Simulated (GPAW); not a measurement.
Records of electronic-structure calculations.

The basis that the transmission of a Au chain with a Cr atom bridging one bond needs. The cell holds 11 atoms: 10 Au and 1 Cr. Cell: a = 9.000 Å, b = 9.000 Å, c = 26.200 Å, α = 90.0°, β = 90.0°, γ = 90.0°. Regions: left lead, 5 atoms (5 Au); channel, 1 atom (1 Cr); right lead, 5 atoms (5 Au). Vacuum lies along a and b. The structure is stacked along c, and the current runs across the ab planes. The calculation used GPAW LCAO, PAW setups; Landauer transmission from Green's functions with principal layers (ASE), zero bias (and 1 further level or step) in GPAW 26.7.0, with DZP basis, PBE, grid spacing 0.18 Å, smearing width 0.1 eV, energies (-2, 2, 0.05) eV, broadening 0.0001 eV, 1×1×3 SCF mesh, 15 k-points along the leads, period 7.8 Å, temperature 500 K, bias (0.1, 0.2, 0.5, 1, 1.5, 2) V, collinear spin, starting moments 0 0 0 0 0 4 0 0 0 0 0 μB in one of its runs. The conductance is 0.662 G₀. The transmission at the Fermi level, mean of the spins is 0.501. It took 6 runs, 5.5 min in all on 1 thread of Intel Xeon 6975P-C (Granite Rapids), shared host (the runs of this entry). In the dzp basis the junction conducts 0.662 G₀ at 500 K, with T = 0.501 as the mean of the two spins at the Fermi level; the sz basis reaches that conductance within 10 %. The conductance differs from T at the Fermi level because it averages T(E) over the thermal window, about 0.15 eV wide, in which T changes. The geometry was built from estimated bond lengths and not relaxed, so the numbers describe this model structure. Spin-orbit coupling is left out, which matters for the heavy atoms here. The currents use the zero-bias T(E) throughout, which holds only while the bias is small against the distance to the nearest feature. One magnetic start was tried; another order may lie lower. Within about eight thermal energies of the Fermi level ln T(E) bends sharply from one computed energy to the next, or the lead's channel count changes, so the thermal averages, above all the thermopower, rest on an interpolation that may be rough.

[Hosts, paths, dates, database ids (printed as entryN), source tags and the programs' standing remarks are cut or masked in the printed files.]
